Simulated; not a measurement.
Records of electronic-structure calculations.

### Random alloy of the zinc-blende GaP-InP line, x = 0.625 (64 atoms): from LDA to hybrid functionals

The cell holds 64 atoms: 12 Ga, 32 P and 20 In. Its edges and angles: a = 11.582 Å, b = 11.582 Å, c = 11.582 Å, α = 90.0°, β = 90.0°, γ = 90.0°. It derives from GaP (zinc-blende GaP-InP) and InP, repeated 2×2×2. zinc-blende GaP-InP: 64 atoms, 20 of 32 Ga sites given to In at random, cell and internal coordinates interpolated linearly between the end members (Vegard's rule); not relaxed, displaced by a Gaussian of 0.02 A. Lattice constants are starting values near those of PBE.

- method: Kohn-Sham DFT, PBE, PAW (set soft_2), plane waves (and 7 further levels or steps)
- program: unnamed code
- settings of one run: cutoff 420 eV, 1×1×1 k-mesh, Fermi-Dirac occupations, smearing width 0.025 eV, threads 8, repeats 1×1×1, PAW set soft 2
- cost: 10 runs, 23 min in all on 8 threads of Arm Neoverse V2, shared host (the runs of this entry)
- notes: One k-point samples the zone, so gaps and level spacings can miss the band edges. The geometry was built by rule, was displaced at random and isn’t relaxed at this level: its force components are 0.52 eV/Å r.m.s. The host structure and its lattice constant were typed by rule, without a check against the phase diagram.
- free energy per atom: -2836.6648 eV/atom
- density: 4.407 g/cm³
- pressure: 0.964 GPa
- r.m.s. force component: 0.5157 eV/Å
- spacing of highest filled and lowest empty level: 0.6331 eV
- wall time of the 10 DFT runs: 23 min

In order of size, the gap is 0.411 eV (LDA), 0.546 eV (PBEsol), 0.633 eV (PBE), 1.06 eV (r2SCAN), 1.48 eV (HSE06), 1.72 eV (B3LYP) and 2.15 eV (PBE0). Among the changes of functional, dispersion, potentials or spin set against this reference that can be judged, functional LDA moves the forces most, by 39 meV/Å r.m.s. (7.5 %). Left aside here: functional HSE06, support functions (17 meV/Å) and hamiltonian.xc = "pbesol" (21 meV/Å).

[Hosts, paths, dates, database ids (printed as entryN), source tags and the programs' standing remarks are cut or masked in the printed files.]
